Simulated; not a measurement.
# Calculated records

Some values are withheld and marked by numbers in brackets.

### Sn2SeO (built on the sites of a database entry of SnO): from the cell to its phonons

It takes space group P-4m2 (No. 115, tetragonal). The conventional cell has a = 4.437 Å, b = 4.437 Å, c = 4.571 Å, α = 90.00°, β = 90.00°, γ = 90.00°. Nearest to Sn lie 2 Se at 2.59 Å and 2 O at 2.59 Å. Se has 4 Sn at 2.59 Å nearest. Nearest to O lie 4 Sn at 2.59 Å. Farther neighbours and most contacts between anions are not listed.

```xyz
4
Lattice="4.4371 0.0000 0.0000 0.0000 4.4371 0.0000 0.0000 0.0000 4.5707" Properties=species:S:1:pos:R:3 pbc="T T T"
Sn    2.2186    0.0000    1.3399
Sn    0.0000    2.2186    3.2309
Se    0.0000    0.0000    0.0000
O     2.2186    2.2186    0.0000
```

| Property | Result |
| --- | --- |
| method | DFT PBEsol, scalar-relativistic, plane waves, PseudoDojo norm-conserving pseudopotentials |
| program | unnamed code |
| settings of one run | cutoff 1170.09 eV, 12×12×12 k-mesh, Methfessel-Paxton occupations, smearing width 0.2 eV |
| cost | 4 runs, 11 min in all on 8 threads of Arm Neoverse V2, shared host (the runs of this entry) |
| notes | The structure was built from a prototype and need not be the compound’s stable phase. With no gap, or one that is small against the smearing, the frequencies hang on the k mesh and the smearing, most of all near Kohn anomalies. A semilocal functional can close a gap that the real compound would have, so the metallic treatment may be an artefact of the level. Spin-orbit coupling is left out, which can matter for the heavy elements here. The starting cell was built on a prototype and not taken from a measurement, so the phase need not exist. These are harmonic frequencies at zero temperature: anharmonic shifts, linewidths and thermal expansion are left out. |
| space group after relaxation (within 0.01 Å) | P-4m2 |
| volume per atom | 22.5 Å³ |
| electronic character | no gap on this mesh |
| highest optical mode at the zone centre (no LO-TO term) | 225 cm⁻¹ |
| lowest optical zone-centre mode | [1] |
| imaginary modes at Γ (the only wavevector solved) | yes |

Q: Give the missing entries.

[1] lowest optical zone-centre mode (Sn2SeO (built on the sites of a database entry of SnO)): -150 cm⁻¹. A zone-centre mode is imaginary (150.1i cm⁻¹), so this structure is not a minimum of the energy.

[Logs are printed without paths, hosts, clocks, repeated set-up lines and the standing remarks that a program may print on its own settings, such as how far it seeks lower states.]

[Hosts, paths, dates, database ids (printed as entryN), source tags and the programs' standing remarks are cut or masked in the printed files.]
